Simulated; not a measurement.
## NaI (model cell, started as zinc blende): phonons and vibrational spectra

How does NaI (model cell, started as zinc blende) vibrate, and is this structure a minimum?

Main program and level: unnamed code; DFT PBEsol, scalar-relativistic, plane waves, PAW.

The structure was built from a prototype and need not be the compound's stable phase.

## 1. Set-up

The structure is cubic, space group F-43m (No. 216). The conventional cell has a = 6.990 Å, b = 6.990 Å, c = 6.990 Å, α = 90.00°, β = 90.00°, γ = 90.00°. Nearest to Na lie 4 I at 3.03 Å. Nearest to I lie 4 Na at 3.03 Å. Farther neighbours and most contacts between anions are not listed.

## 2. Bringing the structure to rest

Harmonic phonons are second derivatives at a point where the forces vanish, and they are wanted at zero stress, so atoms and cell are relaxed first.

input.yaml

```yaml
crystal:
  lattice:
    - [0.0, 3.49505, 3.49505]
    - [3.49505, 0.0, 3.49505]
    - [3.49505, 3.49505, 0.0]
  atoms:
    - { symbol: Na, position: [0.0, 0.0, 0.0] }
    - { symbol: I, position: [0.25, 0.25, 0.25] }
kpoints:
  mp_grid: { grid: [6, 6, 6] }
hamiltonian:
  xc: pbesol
scf:
  occupations: { method: gaussian, width: 0.02 }
output:
  forces: true
  stress: true
  eigenvalues: true
relax:
  adjacent_minimum: "off"
  f_tol: 0.005
  max_steps: 80
  cell: { stress_tol: 0.05 }
```

Command:

```sh
> dft run input.yaml --threads 4 --pin off --max-ram 7168MiB --backend cpu --events-out ev --progress --plain --runs-dir out
```

Numbers of over 12 decimals in the logs are rounded to 6 here.

What it wrote:

```text
Engine: dft, x86_64-unknown-linux-gnu
Pseudopotentials: kind: paw
Pseudopotential: Na, paw, valence charge 9, recommended cutoff 420 eV (normal), Na.paw
Pseudopotential: I, paw, valence charge 17, recommended cutoff 420 eV (normal), I.paw
Functional definition: PBEsol
  exchange = pbesol_x
  correlation = pbesol_c
Crystal: 2 atoms, lattice volume = 85.387 Å³
Basis set: ecut = 420 eV, 1687 PW (Γ), exchange–correlation on 72×72×72 points (8 copies of the dense FFT grid, shifted against one another)
Bands: 17, of which v1, the nominal top of the filled ones, is band 13 counted from 1 (12 counted from 0)
Symmetry: 24 space group operations
Space group: F-43m (ITA 216), of the structure as read, at distance tolerance 4.4e-5 Å
k-points: 16 of 216 (time reversal used)
Non-local potential: Na, projectors of the file, l = 0: 3, l = 1: 2, l = 2: 1
Non-local potential: I, projectors of the file, l = 0: 2, l = 1: 2, l = 2: 2, l = 3: 2
PAW form: soft (Blöchl's): semilocal exchange-correlation on the pseudo side does not see the compensation charge
PAW frozen core: Na, regenerated for the run's functional, and the local potential with it (the file was generated under x = pbe(κ = 0.804, μ = 0.219515), c = pbe(β = 0.066725))
PAW frozen core: I, regenerated for the run's functional, and the local potential with it (the file was generated under x = pbe(κ = 0.804, μ = 0.219515), c = pbe(β = 0.066725))
PAW one-centre angular grid: Na, 110 points (default); XC on 64 Gauss nodes
PAW one-centre angular grid: I, 590 points (default); XC on 64 Gauss nodes
Initial density: superposition of atomic densities (neutral atoms: chi_scale 0, normalization atom), corrected by the library's trained network
Initial wavefunctions: pseudopotential atomic-orbital guess
Functional: x = pbesol(κ = 0.804, μ = 0.123457), c = pbesol(β = 0.046)
SCF iter   1: F=—  HF=-8910.505937 eV  |F-HF|=—  |Δ(HF+E_count)|=         —  Δρ=1.67e-3  dr2=1.09e-3  ethr=1.77e-3  ⟨swp⟩=6.8  Hψ=1521  notcnv=0
preconditioner: auto → none  [insulator: Δε(μ)=3.787 eV  Ē_g=10.241 eV  σ=0.020 eV  W_gap=1.00  n_scr=14 (ndim 8)  ℏωp=11.4 eV  f_vac=0.288  D(μ)=0.00/eV (n_scr^D=0)  ε∞_Penn≈2.2]
SCF iter   2: F=—  HF=-8910.504544 eV  |F-HF|=—  |Δ(HF+E_count)|=   1.39e-3  Δρ=8.93e-4  dr2=6.86e-4  ethr=4.21e-6  ⟨swp⟩=2.1  Hψ=673  notcnv=0
SCF iter   3: F=—  HF=-8910.504364 eV  |F-HF|=—  |Δ(HF+E_count)|=   1.80e-4  Δρ=3.47e-4  dr2=4.36e-5  ethr=2.64e-6  ⟨swp⟩=2.0  Hψ=526  notcnv=0
SCF iter   4: F=—  HF=-8910.504391 eV  |F-HF|=—  |Δ(HF+E_count)|=   2.78e-5  Δρ=1.22e-4  dr2=5.50e-6  ethr=1.68e-7  ⟨swp⟩=1.9  Hψ=288  notcnv=0
iter 5 did not close the SCF: its close was put off for the readings that it lacked (scf_convergence_deferred on its scf_iter line)
SCF iter   5: F=-8910.504397 eV  HF=-8910.504397 eV  |F-HF|=1.41e-7  |Δ(HF+E_count)|=   5.28e-6  Δρ=1.41e-5  dr2=8.89e-8  ethr=2.11e-8  ⟨swp⟩=1.9  Hψ=314  notcnv=0
SCF iter   6: F=-8910.504397 eV  HF=-8910.504397 eV  |F-HF|=6.48e-10  |Δ(HF+E_count)|=   1.62e-7  Δρ=9.99e-7  dr2=1.43e-9  ethr=3.42e-10  ⟨swp⟩=4.1  Hψ=1238  notcnv=0
SCF 1 converged in 6 iterations: F = -8910.504397 eV  dr2 = 1.43e-9
  greatest PAW one-centre occupation: 0.999 electrons in one spin orbital (limit 2), on the Na atom at site 0 (counted from 0), in its partial waves of l = 0
relax step   1: F+E_penalty+E_count = -8910.50439688 eV  Δ(F+E_penalty+E_count) = +0.000e0 eV  max|allowed force component| = 2.342e-17 eV/Å  Δτ_max = 0.0000 Å  P = +0.360 GPa  Ω = 85.387 Å³  (6 SCF iters, dr2 threshold 1.00e-7 eV, accepted)
Crystal: 2 atoms, lattice volume = 86.569 Å³
Initial density: handed on by an earlier stage of this run
Initial wavefunctions: those handed on with the density
iter 1 solved again at ethr=8.98e-7 eV; its pass at ethr=3.10e-3 eV (dr2=2.33e-4 eV) is discarded
SCF iter   1: F=—  HF=-8910.506494 eV  |F-HF|=—  |Δ(HF+E_count)|=         —  Δρ=4.55e-4  dr2=3.22e-4  ethr=8.98e-7  ⟨swp⟩=2.0  Hψ=1851  notcnv=0
preconditioner: auto → none  [insulator: Δε(μ)=3.785 eV  Ē_g=10.216 eV  σ=0.020 eV  W_gap=1.00  n_scr=14 (ndim 8)  ℏωp=11.3 eV  f_vac=0.290  D(μ)=0.00/eV (n_scr^D=0)  ε∞_Penn≈2.2]
SCF iter   2: F=—  HF=-8910.506342 eV  |F-HF|=—  |Δ(HF+E_count)|=   1.53e-4  Δρ=1.60e-4  dr2=2.62e-5  ethr=8.98e-7  ⟨swp⟩=2.1  Hψ=491  notcnv=0
SCF iter   3: F=—  HF=-8910.506338 eV  |F-HF|=—  |Δ(HF+E_count)|=   3.33e-6  Δρ=6.01e-5  dr2=2.98e-6  ethr=1.01e-7  ⟨swp⟩=2.8  Hψ=458  notcnv=0
SCF iter   4: F=-8910.506339 eV  HF=-8910.506339 eV  |F-HF|=3.28e-8  |Δ(HF+E_count)|=   2.83e-7  Δρ=8.94e-6  dr2=1.36e-7  ethr=7.69e-10  ⟨swp⟩=5.9  Hψ=1484  notcnv=0
SCF 2 converged in 4 iterations: F = -8910.506339 eV  dr2 = 1.36e-7
relax step   2: F+E_penalty+E_count = -8910.50633862 eV  Δ(F+E_penalty+E_count) = -1.942e-3 eV  max|allowed force component| = 2.233e-17 eV/Å  Δτ_max = 0.0000 Å  P = +0.189 GPa  Ω = 86.569 Å³  energy of the carried Pulay correction = -7.718e-5 eV  (4 SCF iters, dr2 threshold 2.00e-7 eV, accepted)
Crystal: 2 atoms, lattice volume = 87.920 Å³
Basis set: ecut = 420 eV, 1759 PW (Γ), exchange–correlation on 72×72×72 points (8 copies of the dense FFT grid, shifted against one another)
iter 1 solved again at ethr=1.62e-6 eV; its pass at ethr=3.10e-3 eV (dr2=4.20e-4 eV) is discarded
SCF iter   1: F=—  HF=-8910.507269 eV  |F-HF|=—  |Δ(HF+E_count)|=         —  Δρ=5.11e-4  dr2=4.15e-4  ethr=1.62e-6  ⟨swp⟩=2.1  Hψ=1930  notcnv=0
preconditioner: auto → none  [insulator: Δε(μ)=3.766 eV  Ē_g=10.174 eV  σ=0.020 eV  W_gap=1.00  n_scr=14 (ndim 8)  ℏωp=11.2 eV  f_vac=0.295  D(μ)=0.00/eV (n_scr^D=0)  ε∞_Penn≈2.2]
SCF iter   2: F=—  HF=-8910.507075 eV  |F-HF|=—  |Δ(HF+E_count)|=   1.94e-4  Δρ=1.82e-4  dr2=3.47e-5  ethr=1.60e-6  ⟨swp⟩=2.0  Hψ=433  notcnv=0
SCF iter   3: F=—  HF=-8910.507078 eV  |F-HF|=—  |Δ(HF+E_count)|=   2.69e-6  Δρ=6.84e-5  dr2=4.04e-6  ethr=1.33e-7  ⟨swp⟩=2.9  Hψ=472  notcnv=0
SCF iter   4: F=—  HF=-8910.507078 eV  |F-HF|=—  |Δ(HF+E_count)|=   6.54e-7  Δρ=1.10e-5  dr2=2.09e-7  ethr=1.55e-8  ⟨swp⟩=2.1  Hψ=340  notcnv=0
SCF iter   5: F=-8910.507078 eV  HF=-8910.507078 eV  |F-HF|=1.85e-8  |Δ(HF+E_count)|=   1.16e-7  Δρ=2.97e-6  dr2=8.36e-9  ethr=3.45e-10  ⟨swp⟩=7.0  Hψ=1265  notcnv=0
SCF 3 converged in 5 iterations: F = -8910.507078 eV  dr2 = 8.36e-9
relax step   3: F+E_penalty+E_count = -8910.50707838 eV  Δ(F+E_penalty+E_count) = -7.398e-4 eV  max|allowed force component| = 2.342e-17 eV/Å  Δτ_max = 0.0000 Å  P = +0.009 GPa  Ω = 87.920 Å³  energy of the carried Pulay correction = -1.640e-4 eV  (5 SCF iters, dr2 threshold 8.96e-8 eV, accepted)
Initial wavefunctions: pseudopotential atomic-orbital guess (no wavefunctions were taken with the density)
iter 1 solved again at ethr=2.76e-6 eV; its pass at ethr=3.10e-3 eV (dr2=7.18e-4 eV) is discarded
SCF iter   1: F=—  HF=-8910.495246 eV  |F-HF|=—  |Δ(HF+E_count)|=         —  Δρ=4.59e-4  dr2=2.22e-5  ethr=2.76e-6  ⟨swp⟩=2.5  Hψ=2159  notcnv=0
preconditioner: auto → none  [insulator: Δε(μ)=3.770 eV  Ē_g=10.176 eV  σ=0.020 eV  W_gap=1.00  n_scr=14 (ndim 8)  ℏωp=11.2 eV  f_vac=0.295  D(μ)=0.00/eV (n_scr^D=0)  ε∞_Penn≈2.2]
SCF iter   2: F=—  HF=-8910.503476 eV  |F-HF|=—  |Δ(HF+E_count)|=   8.23e-3  Δρ=2.30e-4  dr2=4.32e-6  ethr=8.53e-8  ⟨swp⟩=2.1  Hψ=402  notcnv=0
SCF iter   3: F=—  HF=-8910.505476 eV  |F-HF|=—  |Δ(HF+E_count)|=   2.00e-3  Δρ=1.54e-4  dr2=2.38e-6  ethr=1.66e-8  ⟨swp⟩=2.0  Hψ=390  notcnv=0
SCF iter   4: F=—  HF=-8910.507145 eV  |F-HF|=—  |Δ(HF+E_count)|=   1.67e-3  Δρ=3.53e-5  dr2=4.58e-7  ethr=9.15e-9  ⟨swp⟩=2.8  Hψ=405  notcnv=0
SCF iter   5: F=—  HF=-8910.507230 eV  |F-HF|=—  |Δ(HF+E_count)|=   8.45e-5  Δρ=3.65e-6  dr2=1.59e-8  ethr=1.76e-9  ⟨swp⟩=2.1  Hψ=341  notcnv=0
SCF iter   6: F=—  HF=-8910.507230 eV  |F-HF|=—  |Δ(HF+E_count)|=   4.04e-7  Δρ=9.83e-7  dr2=2.17e-9  ethr=6.13e-11  ⟨swp⟩=3.0  Hψ=464  notcnv=0
SCF iter   7: F=—  HF=-8910.507230 eV  |F-HF|=—  |Δ(HF+E_count)|=   7.61e-9  Δρ=3.23e-7  dr2=1.67e-10  ethr=8.37e-12  ⟨swp⟩=2.0  Hψ=336  notcnv=0
SCF iter   8: F=—  HF=-8910.507230 eV  |F-HF|=—  |Δ(HF+E_count)|=   1.77e-9  Δρ=1.74e-7  dr2=6.28e-11  ethr=1.00e-12  ⟨swp⟩=2.0  Hψ=384  notcnv=0
SCF iter   9: F=-8910.507230 eV  HF=-8910.507230 eV  |F-HF|=3.64e-12  |Δ(HF+E_count)|=  2.73e-11  Δρ=6.08e-8  dr2=9.29e-12  ethr=1.00e-12  ⟨swp⟩=5.0  Hψ=1182  notcnv=0
SCF 4 converged in 9 iterations: F = -8910.507230 eV  dr2 = 9.29e-12
relax step   4: F+E_penalty+E_count = -8910.50723009 eV  Δ(F+E_penalty+E_count) = -1.517e-4 eV  max|allowed force component| = 2.342e-17 eV/Å  Δτ_max = 0.0000 Å  P = +0.008 GPa  Ω = 87.920 Å³  stress off target by 7.98e-3 GPa  SCF on the basis re-selected at this cell (its energy is not comparable with the rows above)  (9 SCF iters)
basis re-selected at this cell: Δ(F+E_penalty+E_count) = -1.517e-4 eV, ΔP = -0.001 GPa vs the last step (what re-selecting the basis moved, of the pressure what is left beyond the Pulay correction that the steps carried, after the strain that the cell walked since its last selection, with what the two solves' SCF thresholds leave and, on support functions, any second-order correction that the steps lacked; it is no m [...]
SCF converged after 9 iterations
Free energy (F): -8910.507230 eV
Harris-Foulkes:  -8910.507230 eV  (|F-HF|=3.64e-12)
Internal energy: -8910.507230 eV  (E = F + TS)
E sigma→0 (E₀):  -8910.507230 eV
Fermi energy:    2.458261 eV
--- Per-component energies (eV) ---
  E_band       = -665.954721
  E_kinetic    = 310.086454
  E_local      = -3855.498328  (includes V_loc(G=0)·N_el)
  E_nonlocal   = 27.868027
  E_hartree    = 1743.560773
  E_xc         = -165.289977
  E_vxc        = -177.709162  (∫ρ·V_xc dr)
  E_paw        = -4991.045036  (= ΣΔE_a)
  E_vpaw       = -457.823065  (= ΣTr[D̂ρ^β])
  E_aug_tail   = -0.000015  (compensation charges beyond the density's cutoff)
  E_ewald      = -1980.655964
  E_core_change = 0.466836  (= ΣΔE_core)
  E_smearing   = -0.000000  (= −TS)
  E_closure    = 0.000000  (closes the sum)
  Σ components = -8910.507230   (vs F -8910.507230, Δ=0.00e0)
--- Forces (eV/Å), atoms counted from 1 ---
  atom   1  Na     0.00000000    -0.00000000     0.00000000
  atom   2  I     -0.00000000     0.00000000     0.00000000
  max |Σ_I F_I| component: 3.64e-17 eV/Å
--- Stress (GPa, compression-positive) ---
        0.007976      -0.000000      -0.000000
       -0.000000       0.007976       0.000000
       -0.000000       0.000000       0.007976
  P = ⅓ Tr σ = 0.0080 GPa (0.080 kbar)
--- Band table (eV; the first three rows and the last of 16) ---
  k-point 0: bands = [... 9 lower, -9.8991, 0.5849, 0.5849, 0.5849, 4.3315, 8.4780, 8.4780, 8.4780]
  k-point 1: bands = [... 9 lower, -9.8665, 0.1840, 0.5493, 0.5493, 4.9234, 8.1131, 8.6291, 8.6291]
  k-point 2: bands = [... 9 lower, -9.7997, -0.4247, 0.4809, 0.4809, 5.7619, 7.9972, 8.4205, 8.4205]
  k-point 15: bands = [... 9 lower, -9.7217, -0.4234, -0.0340, 0.1319, 6.2597, 7.3620, 8.7451, 8.9919]
--- Relaxed structure (3 steps of the walk, 3 accepted, 1 SCFs on fresh bases) ---
  F+E_penalty+E_count = -8910.50723009 eV   max|allowed force component| = 2.342e-17 eV/Å   (the final SCF, on the basis selected at the relaxed cell)
  cell:  # Å, volume = 87.9197 Å³
    - [0, 3.529274, 3.529274]
    - [3.529274, 0, 3.529274]
    - [3.529274, 3.529274, 0]
  atoms:
    - { symbol: Na, position: [0, 0, 0] }
    - { symbol: I, position: [0.25, 0.25, 0.25] }
```

It took 7.2 s on 4 threads of Intel Xeon 6975P-C (Granite Rapids), shared host; peak memory 0.43 GiB; 16 s of CPU time.

Step by step:

```csv
step,energy less that of the first step (eV),largest force component (eV/Å),pressure (GPa),volume (Å³)
1,0.0000,0.0000,0.36,85.39
2,-0.0019,0.0000,0.19,86.57
3,-0.0027,0.0000,0.01,87.92
4*,-0.0028,0.0000,0.01,87.92
```

Relaxation steps marked * repeat the geometry before them on a plane-wave basis chosen anew for their cell, so energy and pressure can jump there.

The run keeps the 24 symmetry operations that it works with, so distortions that break them were not tested.

```csv
"conventional cell, symmetrised",before,after,change
a (Å),6.990,7.059,+1.0 %
b (Å),6.990,7.059,+1.0 %
c (Å),6.990,7.059,+1.0 %
volume (Å³/atom),42.69,43.96,+3.0 %
```

Final coordinates:

```
Na I
1.0
     0.00000    3.52927    3.52927
     3.52927    0.00000    3.52927
     3.52927    3.52927    0.00000
Na I
1 1
Direct
  0.00000 0.00000 0.00000
  0.25000 0.25000 0.25000
```

Numbers from this step:

```yaml
pressure: 0.007976 GPa
gap_on_the_k_mesh: 3.747 eV
volume_per_atom: 43.96 Å³
direct_gap_on_mesh: 3.747 eV
```

In this step the volume went from 42.69 to 43.96 Å³/atom.

## 3. Relaxing to small forces for the phonons

Phonons need a cell at rest on their own settings, so the relaxation is repeated with tight tolerances on forces and stress, using the mesh and the filling of the phonon run that follows.

input.yaml, the sections that differ from step 2:

```yaml
crystal:
  lattice:
    - [0.0, 3.529273621, 3.529273621]
    - [3.529273621, 0.0, 3.529273621]
    - [3.529273621, 3.529273621, 0.0]
  atoms:
    - { symbol: Na, position: [0.0, 0.0, 0.0] }
    - { symbol: I, position: [0.25, 0.25, 0.25] }
scf:
  occupations: { method: fixed }
relax:
  adjacent_minimum: "off"
  f_tol: 0.001
  max_steps: 60
  cell: { stress_tol: 0.01 }
# kpoints, hamiltonian, output: as in step 2
```

What it wrote:

```text
[...]
Crystal: 2 atoms, lattice volume = 87.920 Å³
Basis set: ecut = 420 eV, 1759 PW (Γ), exchange–correlation on 72×72×72 points (8 copies of the dense FFT grid, shifted against one another)
Bands: 17, of which v1, the nominal top of the filled ones, is band 13 counted from 1 (12 counted from 0)
Symmetry: 24 space group operations
[...]
k-points: 16 of 216 (time reversal used)
[...]
k-point 15: bands = [... 9 lower, -9.7217, -0.4234, -0.0340, 0.1319, 6.2597, 7.3620, 8.7451, 8.9919]
--- Relaxed structure (1 steps of the walk, 1 accepted, 1 SCFs on fresh bases) ---
[...]
cell:  # Å, volume = 87.9197 Å³
    - [0.0, 3.529273621, 3.529273621]
    - [3.529273621, 0.0, 3.529273621]
    - [3.529273621, 3.529273621, 0.0]
  atoms:
    - { symbol: Na, position: [0.0, 0.0, 0.0] }
    - { symbol: I, position: [0.250000, 0.250000, 0.250000] }
[key lines of the parts left out:]
SCF converged after 6 iterations
Free energy (F): -8910.507230 eV
Fermi energy:    0.584934 eV
P = ⅓ Tr σ = 0.0080 GPa (0.080 kbar)
```

Run time: 3.5 s. Hardware: 4 threads; peak memory 0.41 GiB; 6.6 s of CPU time.

Little changed from the start: no atom moved by 0.005 Å and no cell edge by 0.1 %.

This step gave:

- pressure: 0.007977 GPa

The forces vanish by symmetry and the pressure is 0.008 GPa, within the tolerances set. The cell now holds 43.96 Å³/atom.

[end of part 1 of 2]

[Logs are printed without paths, hosts, clocks, repeated set-up lines and the standing remarks that a program may print on its own settings, such as how far it seeks lower states.]

[Hosts, paths, dates, database ids (printed as entryN), source tags and the programs' standing remarks are cut or masked in the printed files.]
